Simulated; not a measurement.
Entries from a set of simulations; values are calculated unless marked as measured.

### SrScSiH (built on the sites of a database entry of SrAlSiH): the cell at rest

It takes space group P-6m2 (No. 187, hexagonal). Conventional cell: a = 4.526 Å, b = 4.526 Å, c = 4.361 Å, α = 90.00°, β = 90.00°, γ = 120.00°. Nearest to Sr lie 3 H at 2.61 Å and 6 Sc at 3.40 Å and 6 Si at 3.40 Å. Nearest to Sc lie 2 H at 2.18 Å and 3 Si at 2.61 Å. Si has 3 Sc at 2.61 Å and 6 H at 3.40 Å and 6 Sr at 3.40 Å nearest. Nearest to H lie 2 Sc at 2.18 Å and 3 Sr at 2.61 Å. Farther neighbours are not listed.

* method: DFT LDA, scalar-relativistic, plane waves, PAW
* program: unnamed code
* settings of one run: cutoff 420 eV, 12×12×12 k-mesh, Methfessel-Paxton occupations, smearing width 0.2 eV
* cost: 4 runs, 56 s in all on 8 threads of Arm Neoverse V1, shared host (the runs of this entry)
* notes: The structure was built from a prototype and need not be the compound’s stable phase. The relaxed cell left the space group of the starting entry, even within 0.1 Å, so it may not be the phase that the entry, or a measurement on it, describes. The starting cell was built on a prototype and not taken from a measurement, so the phase need not exist.
* space group after relaxation (within 0.01 Å): P-6m2
* lattice constant a: 4.526 Å
* lattice constant b: 4.526 Å
* lattice constant c: 4.361 Å
* volume per atom: 19.3 Å³

The largest force component left is 0.024 meV/Å and the pressure is 0.000 GPa, within the tolerances set. The cell now holds 19.34 Å³/atom. Within 0.01 Å the structure now has space group P-6m2, not the P3m1 of the start. The relaxation keeps the symmetry of its start, so it says nothing on stability against lower symmetry.

[Hosts, paths, dates, database ids (printed as entryN), source tags and the programs' standing remarks are cut or masked in the printed files.]
